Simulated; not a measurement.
# Simulated STM of Ta(100)-p(2x2)-Si surface alloy

Wanted: filled- and empty-state images of Ta(100)-p(2x2)-Si surface alloy.

Calculated with an electronic-structure code; plane-wave DFT, PBE-D3(BJ), built-in PAW, in the first sound run; inputs show where later runs differ.

Report form: the programs' logs are mostly left out.

### 1. The starting structure

The cell holds 20 atoms: 19 Ta and 1 Si. Cell: a = 6.620 Å, b = 6.620 Å, c = 23.920 Å, α = 90.0°, β = 90.0°, γ = 90.0°. Vacuum lies along c.

### 2. Relaxation

The structure is relaxed first, because levels and dipoles at a surface follow the positions of the outer atoms.

input.yaml reads:

```yaml
crystal:
  lattice:
    - [6.62, 0.0, 0.0]
    - [0.0, 6.62, 0.0]
    - [0.0, 0.0, 23.92]
  atoms:
    - { symbol: Ta, position: [0.0, 0.0, 0.3553511706] }
    - { symbol: Ta, position: [0.0, 0.5, 0.3553511706] }
    - { symbol: Ta, position: [0.5, 0.0, 0.3553511706] }
    - { symbol: Ta, position: [0.5, 0.5, 0.3553511706] }
    - { symbol: Ta, position: [0.25, 0.25, 0.4245401338] }
    - { symbol: Ta, position: [0.25, 0.75, 0.4245401338] }
    - { symbol: Ta, position: [0.75, 0.25, 0.4245401338] }
    - { symbol: Ta, position: [0.75, 0.75, 0.4245401338] }
    - { symbol: Ta, position: [0.0, 0.0, 0.493729097] }
    - { symbol: Ta, position: [0.0, 0.5, 0.493729097] }
    - { symbol: Ta, position: [0.5, 0.0, 0.493729097] }
    - { symbol: Ta, position: [0.5, 0.5, 0.493729097] }
    - { symbol: Ta, position: [0.25, 0.25, 0.5629180602] }
    - { symbol: Ta, position: [0.25, 0.75, 0.5629180602] }
    - { symbol: Ta, position: [0.75, 0.25, 0.5629180602] }
    - { symbol: Ta, position: [0.75, 0.75, 0.5629180602] }
    - { symbol: Ta, position: [0.0, 0.0, 0.6321070234] }
    - { symbol: Ta, position: [0.0, 0.5, 0.6321070234] }
    - { symbol: Ta, position: [0.5, 0.0, 0.6321070234] }
    - { symbol: Si, position: [0.5, 0.5, 0.6446488294] }
kpoints:
  mp_grid: { grid: [4, 4, 1] }
hamiltonian:
  xc: pbe
  dispersion: d3bj
scf:
  occupations: { method: fermi_dirac, width: 0.1 }
  convergence: { dr2_threshold: 1.0e-08 }
efield:
  axis: 3
  dipole_correction: true
  ramp_position: 0.97
  ramp_width: 0.06
relax:
  f_tol: 0.015
  max_steps: 90
  constraints: [{ sites: [0, 1, 2, 3, 4, 5, 6, 7] }]
output:
  write_potential: true
  write_density: true
  volumetric_format: npy
```

The run is started by

```sh
dft run input.yaml --threads 4 --pin off --max-ram 6144MiB --backend cpu --events-out ev --progress --plain --runs-dir out
```

Run time: 1.8 min. Hardware: 4 threads of Intel Xeon Platinum 8488C (Sapphire Rapids), shared host; peak memory 3.1 GiB; 6.9 min of CPU time.

The steps of the relaxation:

```tsv
step	energy less that of the first step (eV)	largest force component (eV/Å)
1	0.0000	2.3930
2	-0.9255	1.6482
3	-1.2465	1.1311
4	-1.4385	0.6183
5	-1.5131	0.2920
6	-1.5426	0.0350
7	-1.5430	0.0097
```

The run keeps the 8 symmetry operations that it works with, so distortions that break them were not tested.

The atoms that moved most (Å):

```tsv
atom	dx	dy	dz	length
Si20	0.000	0.000	-0.757	0.757
Ta17	0.000	0.000	-0.296	0.296
Ta19	0.000	0.000	-0.213	0.213
Ta18	0.000	0.000	-0.213	0.213
Ta12	0.000	0.000	-0.062	0.062
Ta9	0.000	0.000	-0.052	0.052
Ta11	0.000	0.000	-0.017	0.017
Ta10	0.000	0.000	-0.017	0.017
```

Numbers from this step:

```yaml
energy_at_zero_smearing: -189344.5208 eV
work_function_upper_face: 3.528 eV
work_function_lower_face: 3.966 eV
dipole_along_the_normal: 0.1059 e·Å
step_between_the_vacuum_levels: -0.4372 eV
```

The relaxation took 7 steps and lowered the energy by 1.5 eV; the largest force on the free atoms ends at 0.0097 eV/Å.

The work function of the upper face is 3.53 eV.

### 3. Band densities for the images

This step: plane-wave DFT, PBE-D3(BJ), built-in PAW; Tersoff-Hamann images.

In the Tersoff-Hamann model the current follows the density of the states between the Fermi level and the bias, at the tip's place. That density is a faint tail, so the mesh is dense, empty bands are added and converged tightly, and narrow windows give the spectrum.

input.yaml reads:

```yaml
crystal:
  lattice:
    - [6.62, 0.0, 0.0]
    - [0.0, 6.62, 0.0]
    - [0.0, 0.0, 23.92]
  atoms:
    - { symbol: Ta, position: [0.0, 0.0, 0.3553511706] }
    - { symbol: Ta, position: [0.0, 0.5, 0.3553511706] }
    - { symbol: Ta, position: [0.5, 0.0, 0.3553511706] }
    - { symbol: Ta, position: [0.5, 0.5, 0.3553511706] }
    - { symbol: Ta, position: [0.25, 0.25, 0.4245401338] }
    - { symbol: Ta, position: [0.25, 0.75, 0.4245401338] }
    - { symbol: Ta, position: [0.75, 0.25, 0.4245401338] }
    - { symbol: Ta, position: [0.75, 0.75, 0.4245401338] }
    - { symbol: Ta, position: [0.0, 0.0, 0.4915583022] }
    - { symbol: Ta, position: [0.0, 0.5, 0.4930237242] }
    - { symbol: Ta, position: [0.5, 0.0, 0.4930237242] }
    - { symbol: Ta, position: [0.5, 0.5, 0.4911521927] }
    - { symbol: Ta, position: [0.2499165606, 0.2499165606, 0.562553895] }
    - { symbol: Ta, position: [0.2499165606, 0.7500834394, 0.562553895] }
    - { symbol: Ta, position: [0.7500834394, 0.2499165606, 0.562553895] }
    - { symbol: Ta, position: [0.7500834394, 0.7500834394, 0.562553895] }
    - { symbol: Ta, position: [0.0, 0.0, 0.6197232054] }
    - { symbol: Ta, position: [0.0, 0.5, 0.6231948169] }
    - { symbol: Ta, position: [0.5, 0.0, 0.6231948169] }
    - { symbol: Si, position: [0.5, 0.5, 0.6129977258] }
kpoints:
  mp_grid: { grid: [10, 10, 1] }
hamiltonian:
  xc: pbe
  dispersion: d3bj
scf:
  occupations: { method: fermi_dirac, width: 0.05 }
  convergence: { dr2_threshold: 1.0e-09 }
  n_extra_bands: 38
efield:
  axis: 3
  dipole_correction: true
  ramp_position: 0.97
  ramp_width: 0.06
output:
  band_densities:
    - { e_range: [-0.05, 0] }
    - { e_range: [-0.4, 0] }
    - { e_range: [-1.2, 0] }
    - { e_range: [0, 0.05] }
    - { e_range: [0, 0.4] }
    - { e_range: [0, 1.2] }
    - { e_range: [-2.0, -1.8] }
    - { e_range: [-1.8, -1.6] }
    - { e_range: [-1.6, -1.4] }
    - { e_range: [-1.4, -1.2] }
    - { e_range: [-1.2, -1.0] }
    - { e_range: [-1.0, -0.8] }
    - { e_range: [-0.8, -0.6] }
    - { e_range: [-0.6, -0.4] }
    - { e_range: [-0.4, -0.2] }
    - { e_range: [-0.2, 0.0] }
    - { e_range: [0.0, 0.2] }
    - { e_range: [0.2, 0.4] }
    - { e_range: [0.4, 0.6] }
    - { e_range: [0.6, 0.8] }
    - { e_range: [0.8, 1.0] }
    - { e_range: [1.0, 1.2] }
    - { e_range: [1.2, 1.4] }
    - { e_range: [1.4, 1.6] }
    - { e_range: [1.6, 1.8] }
    - { e_range: [1.8, 2.0] }
  band_residual_tolerance: 0.0001
  dos: { projected: true, e_range: [-5, 4] }
  write_potential: true
  write_density: true
  volumetric_format: npy
```

Wall time 97 s (4 threads); peak memory 4.5 GiB; 6.2 min of CPU time.

Numbers from this step:

- energy at zero smearing: -189344.5610 eV
- work function, upper face: 3.534 eV
- work function, lower face: 3.993 eV
- dipole along the normal: 0.1110 e·Å
- decay constant at -0.05 V: 0.9989 Å⁻¹
- decay constant at -0.4 V: 1.012 Å⁻¹
- decay constant at -1.2 V: 1.050 Å⁻¹
- decay constant at +0.05 V: 0.9605 Å⁻¹
- decay constant at +0.4 V: 0.9106 Å⁻¹
- decay constant at +1.2 V: 0.8394 Å⁻¹
- step between the vacuum levels: -0.4581 eV

Tip height over the top atom over a1 and a2. Constant current at the density 6.154e-05 e/Å^3, sample bias +0.05 V.

Values in Å, 12 rows by 16 columns, each cell a mean:
```
3.20 3.20 3.19 3.18 3.15 3.10 3.06 3.02 3.01 3.04 3.08 3.13 3.17 3.19 3.20 3.20
3.20 3.19 3.17 3.14 3.09 3.04 2.99 2.94 2.94 2.97 3.02 3.07 3.12 3.16 3.19 3.20
3.18 3.16 3.12 3.07 3.00 2.92 2.86 2.82 2.81 2.85 2.90 2.97 3.04 3.11 3.15 3.17
3.13 3.11 3.05 2.98 2.89 2.80 2.74 2.71 2.71 2.73 2.78 2.85 2.95 3.03 3.10 3.13
3.07 3.05 2.98 2.89 2.79 2.72 2.68 2.68 2.68 2.68 2.70 2.76 2.86 2.95 3.03 3.07
3.03 3.00 2.93 2.84 2.75 2.69 2.68 2.68 2.69 2.68 2.68 2.72 2.80 2.90 2.98 3.02
3.04 3.01 2.94 2.85 2.75 2.69 2.68 2.68 2.68 2.68 2.68 2.73 2.81 2.91 2.99 3.03
3.09 3.06 3.00 2.91 2.81 2.73 2.69 2.68 2.68 2.69 2.71 2.78 2.88 2.97 3.05 3.08
3.14 3.13 3.07 3.00 2.92 2.83 2.77 2.73 2.73 2.76 2.81 2.89 2.97 3.05 3.11 3.14
3.18 3.17 3.14 3.09 3.03 2.96 2.90 2.85 2.85 2.88 2.93 3.00 3.07 3.12 3.16 3.18
3.20 3.19 3.18 3.15 3.11 3.06 3.01 2.97 2.96 2.99 3.04 3.09 3.14 3.17 3.19 3.20
3.20 3.20 3.20 3.18 3.15 3.11 3.06 3.03 3.02 3.05 3.09 3.14 3.17 3.19 3.20 3.20
```
Columns: a1 from 0 to 0.978; rows upwards: a2 from 0 to 0.978.

Tip height over the top atom over a1 and a2. Constant current at the density 3.558e-06 e/Å^3, sample bias +0.05 V.

Ten even steps from '0' (4.24 Å) to '9' (4.68 Å):
```
99999887665555677889999
99999877665555667889999
99998876655455567788999
99988776554444566788899
88887765443334456678888
88877654433223345667788
77776544322222334566777
77665443211111223456667
66654432110001123345566
55554322100000112344555
55544321100000012234555
55543321000000012234455
55544321100000012334555
66554332110000112345566
66655432211011123445666
77766543221112234456677
88776654332222344567778
88887665433333445677888
99888766544344456778899
99988876554445567788999
99998877655555667889999
99999887665555677889999
99999887665555677889999
```
Columns: a1 from 0 to 0.978; rows upwards: a2 from 0 to 0.978.

Tip height over the top atom over a1 and a2. Constant current at the density 3.626e-05 e/Å^3, sample bias -0.05 V.

Values in Å, 12 rows by 16 columns, each cell a mean:
```
3.37 3.37 3.34 3.30 3.23 3.13 3.02 2.91 2.89 2.98 3.09 3.20 3.28 3.33 3.36 3.37
3.35 3.34 3.30 3.24 3.16 3.04 2.91 2.78 2.75 2.86 2.99 3.12 3.22 3.28 3.33 3.35
3.29 3.27 3.22 3.13 3.01 2.86 2.70 2.54 2.51 2.64 2.80 2.96 3.09 3.19 3.26 3.29
3.19 3.16 3.08 2.97 2.81 2.64 2.49 2.37 2.36 2.44 2.58 2.75 2.91 3.04 3.14 3.19
3.05 3.01 2.90 2.75 2.58 2.45 2.41 2.41 2.41 2.41 2.43 2.53 2.69 2.85 2.98 3.04
2.92 2.88 2.75 2.57 2.41 2.36 2.41 2.47 2.48 2.43 2.38 2.38 2.50 2.69 2.84 2.91
2.95 2.90 2.78 2.60 2.44 2.38 2.41 2.46 2.46 2.43 2.38 2.40 2.54 2.72 2.87 2.94
3.09 3.05 2.95 2.81 2.64 2.49 2.42 2.39 2.39 2.40 2.46 2.58 2.75 2.91 3.03 3.08
3.22 3.20 3.12 3.01 2.87 2.69 2.53 2.40 2.38 2.48 2.63 2.81 2.97 3.09 3.18 3.22
3.31 3.29 3.24 3.17 3.06 2.91 2.76 2.60 2.58 2.70 2.86 3.01 3.13 3.22 3.28 3.31
3.36 3.35 3.32 3.26 3.18 3.07 2.95 2.82 2.80 2.90 3.03 3.15 3.24 3.30 3.34 3.36
3.38 3.37 3.35 3.30 3.24 3.14 3.03 2.92 2.91 2.99 3.10 3.21 3.28 3.33 3.36 3.38
```
Columns: a1 from 0 to 0.978; rows upwards: a2 from 0 to 0.978.

Tip height over the top atom over a1 and a2. Constant current at the density 6.411e-04 e/Å^3, sample bias -1.2 V.

Ten even steps from '0' (2.67 Å) to '9' (3.25 Å):
```
99998887766666777889999
99998877666666677889999
99988776655555566788999
99887765544444456678899
88877654433223345667888
88776543221111234566788
77765432110000123456677
77654321000000012345677
76654310000000001234567
66653210000000000134566
66543200000000000124566
66543200000000000124566
66653210000000000134566
66654210000000001234566
77654321000000001245667
77665432100000012345677
87766543211001123456778
88876654322222334567788
98887665443333445677888
99988766555445556778899
99998876666556667788999
99998877766666677889999
99999887766666777889999
```
Columns: a1 from 0 to 0.978; rows upwards: a2 from 0 to 0.978.

Density over a1 and a2. Constant height 4.5 Å over the top atom, sample bias -1.2 V.

Values in units of 1e-5 e/Å³, 12 rows by 16 columns, each cell a mean:
```
4.5 4.4 4.2 3.9 3.6 3.2 2.9 2.8 2.7 2.9 3.1 3.4 3.8 4.1 4.4 4.5
4.3 4.2 4.0 3.7 3.3 2.9 2.7 2.5 2.5 2.6 2.8 3.2 3.5 3.9 4.1 4.3
3.9 3.8 3.5 3.2 2.9 2.5 2.3 2.1 2.1 2.2 2.4 2.8 3.1 3.4 3.7 3.9
3.4 3.3 3.1 2.8 2.4 2.1 1.9 1.8 1.7 1.8 2.0 2.3 2.7 3.0 3.3 3.4
3.0 2.9 2.7 2.4 2.1 1.8 1.6 1.5 1.5 1.6 1.7 2.0 2.3 2.6 2.8 3.0
2.8 2.7 2.5 2.2 1.9 1.6 1.5 1.4 1.4 1.4 1.6 1.8 2.1 2.4 2.6 2.8
2.8 2.7 2.5 2.2 1.9 1.7 1.5 1.4 1.4 1.5 1.6 1.8 2.1 2.4 2.7 2.8
3.1 3.0 2.8 2.5 2.1 1.9 1.7 1.6 1.5 1.6 1.8 2.0 2.4 2.7 2.9 3.1
3.5 3.4 3.2 2.9 2.5 2.2 2.0 1.8 1.8 1.9 2.1 2.4 2.8 3.1 3.4 3.5
4.0 3.9 3.7 3.4 3.0 2.7 2.4 2.2 2.2 2.3 2.5 2.9 3.2 3.6 3.8 4.0
4.4 4.3 4.0 3.7 3.4 3.0 2.8 2.6 2.6 2.7 2.9 3.3 3.6 3.9 4.2 4.3
4.5 4.5 4.2 3.9 3.6 3.2 3.0 2.8 2.8 2.9 3.1 3.5 3.8 4.1 4.4 4.5
```
Columns: a1 from 0 to 0.978; rows upwards: a2 from 0 to 0.978.

The local density of states 4 A over the top atom by energy, zero at the Fermi level; values in e/(Å³ eV):

```tsv
energy (eV)	mean over the cell	over Si (atom 20)	over Ta (atom 17)
-1.90	8.5e-6	6.8e-6	9.5e-6
-1.70	4.1e-6	4.0e-6	2.3e-6
-1.50	1.1e-5	1.6e-5	6.5e-6
-1.30	2.0e-5	1.4e-5	2.5e-5
-1.10	2.7e-5	2.1e-5	3.7e-5
-0.90	3.5e-5	2.4e-5	5.1e-5
-0.70	6.8e-5	4.3e-5	9.1e-5
-0.50	9.5e-5	2.6e-5	1.9e-4
-0.30	9.1e-5	4.9e-5	1.5e-4
-0.10	8.9e-5	3.0e-5	1.5e-4
-0.03	1.0e-4	2.6e-5	2.2e-4
0.03	1.9e-4	1.1e-4	2.7e-4
0.10	1.1e-4	6.6e-5	1.5e-4
0.30	2.2e-4	8.2e-5	4.3e-4
0.50	6.0e-4	2.2e-4	9.1e-4
0.70	5.5e-4	2.2e-4	5.7e-4
0.90	6.1e-4	3.4e-4	6.3e-4
1.10	6.1e-4	2.5e-4	9.1e-4
1.30	6.8e-4	7.1e-5	0.00143
1.50	3.5e-4	4.0e-5	5.6e-4
1.70	2.5e-4	1.7e-4	1.7e-4
1.90	0.00146	8.7e-4	5.6e-4
```

States from -1.2 to 0 eV. Table of planar mean of the window's density by height over the top atom:

```tsv
height over the top atom (Å)	planar mean of the window's density (e/Å³)
1.50	0.0120
1.75	0.00757
2.00	0.00470
2.25	0.00289
2.50	0.00176
2.75	0.00106
3.00	6.4e-4
3.25	3.8e-4
3.50	2.3e-4
3.75	1.4e-4
4.00	8.1e-5
4.25	4.8e-5
4.50	2.8e-5
4.75	1.6e-5
5.00	9.6e-6
5.25	5.6e-6
5.50	3.2e-6
5.75	1.9e-6
6.00	1.1e-6
6.25	6.3e-7
6.50	3.7e-7
6.75	2.1e-7
7.00	1.2e-7
7.25	7.1e-8
```

Projected DOS per atom over height of the atomic layer and energy from the Fermi level. Layers: Ta4 Ta4 Ta4 Ta4 Ta3Si from below.

Ten even steps from '_' (0.14 states/eV) to '@' (2.95 states/eV), each cell a mean:
```
..--==--::
..::::::::
--....::::
++::::..==
==..::..--
::______--
++......==
@@::::..--
==::..::--
==::::::--
++--==--==
++==++--==
==++**++==
====::--::
__..__::..
::--::--::
::--::::::
::::::::::
..::::::..
....::....
____....__
__________
```
Columns: height of the atomic layer (Å) from 8.5 to 14.8 (not evenly spaced); rows upwards: energy from the Fermi level (eV) from -4.97 to 3.29.

Band density in the ca plane at fractional y = 0.500, with atoms of Ta and Si within 0.2 Å of it.

Values in units of 1e-3 Å⁻³, 10 rows by 16 columns, each cell a mean:
```
0.2 1.8 5.1 3.3 1.2 2.7 2.8 1.0 3.6 4.7 0.7 0.1 0.0 0.0 0.0 0.0
0.2 1.0 1.8 1.9 1.2 1.3 1.2 0.9 1.8 1.2 0.3 0.1 0.0 0.0 0.0 0.0
0.2 0.9 1.8 2.0 1.0 1.0 1.1 1.3 0.8 0.4 0.2 0.0 0.0 0.0 0.0 0.0
0.2 1.9 4.9 4.9 1.6 1.8 2.0 2.1 1.1 1.0 0.3 0.0 0.0 0.0 0.0 0.0
0.2 2.7 9.3 5.2 1.9 4.0 3.9 2.0 0.9 1.8 0.6 0.1 0.0 0.0 0.0 0.0
0.2 2.9 9.4 6.0 1.8 3.6 3.5 2.1 1.0 1.7 0.5 0.0 0.0 0.0 0.0 0.0
0.2 1.4 3.2 3.8 1.4 1.3 1.6 1.9 0.9 0.7 0.3 0.0 0.0 0.0 0.0 0.0
0.2 0.8 1.6 1.7 1.0 1.0 1.0 1.0 0.9 0.4 0.2 0.0 0.0 0.0 0.0 0.0
0.2 1.3 2.5 2.4 1.3 1.8 1.7 0.9 2.3 2.1 0.4 0.1 0.0 0.0 0.0 0.0
0.2 1.8 5.1 3.2 1.0 2.4 2.5 0.9 3.8 4.8 0.8 0.1 0.0 0.0 0.0 0.0
```
Columns run along c (16.0 Å, from fractional 0.25 to 0.92 of the cell), rows up along a (6.6 Å). Atoms in or near the plane, at fractional coordinates: Ta at (0.36, 0.00), Ta at (0.36, 0.50), Ta at (0.49, 0.00), Ta at (0.49, 0.50), Ta at (0.62, 0.00), Si at (0.61, 0.50).

Band density in the ca plane at fractional y = 0.500, with atoms of Ta and Si within 0.2 Å of it.

Values in units of 1e-2 Å⁻³, 10 rows by 16 columns, each cell a mean:
```
0.5 2.5 3.8 3.2 1.0 2.9 2.7 0.8 3.3 4.1 0.7 0.1 0.0 0.0 0.0 0.0
0.4 1.1 1.5 1.4 1.1 1.5 1.4 0.8 2.2 1.6 0.3 0.1 0.0 0.0 0.0 0.0
0.3 0.7 1.1 1.1 0.9 1.1 1.1 0.8 1.1 0.6 0.2 0.0 0.0 0.0 0.0 0.0
0.4 1.4 2.5 1.9 1.0 1.6 1.7 1.1 0.9 1.0 0.3 0.0 0.0 0.0 0.0 0.0
0.6 3.0 4.2 4.1 1.1 2.7 2.4 1.1 0.6 1.7 0.5 0.1 0.0 0.0 0.0 0.0
0.5 2.6 4.2 3.4 1.1 2.7 2.6 1.1 0.8 1.5 0.5 0.0 0.0 0.0 0.0 0.0
0.4 1.0 1.8 1.5 1.0 1.3 1.4 1.0 0.9 0.8 0.3 0.0 0.0 0.0 0.0 0.0
0.3 0.7 1.1 1.0 0.9 1.2 1.1 0.8 1.3 0.7 0.2 0.0 0.0 0.0 0.0 0.0
0.4 1.4 2.1 1.7 1.2 1.9 1.8 0.8 2.7 2.5 0.4 0.1 0.0 0.0 0.0 0.0
0.6 2.8 3.8 3.8 0.9 2.5 2.3 0.8 3.1 3.7 0.7 0.1 0.0 0.0 0.0 0.0
```
Columns run along c (16.0 Å, from fractional 0.25 to 0.92 of the cell), rows up along a (6.6 Å). Atoms in or near the plane, at fractional coordinates: Ta at (0.36, 0.00), Ta at (0.36, 0.50), Ta at (0.49, 0.00), Ta at (0.49, 0.50), Ta at (0.62, 0.00), Si at (0.61, 0.50).

(Continued in part 2 of 2.)

[Logs are printed without paths, hosts, clocks, repeated set-up lines and the standing remarks that a program may print on its own settings, such as how far it seeks lower states.]

[Hosts, paths, dates, database ids (printed as entryN), source tags and the programs' standing remarks are cut or masked in the printed files.]
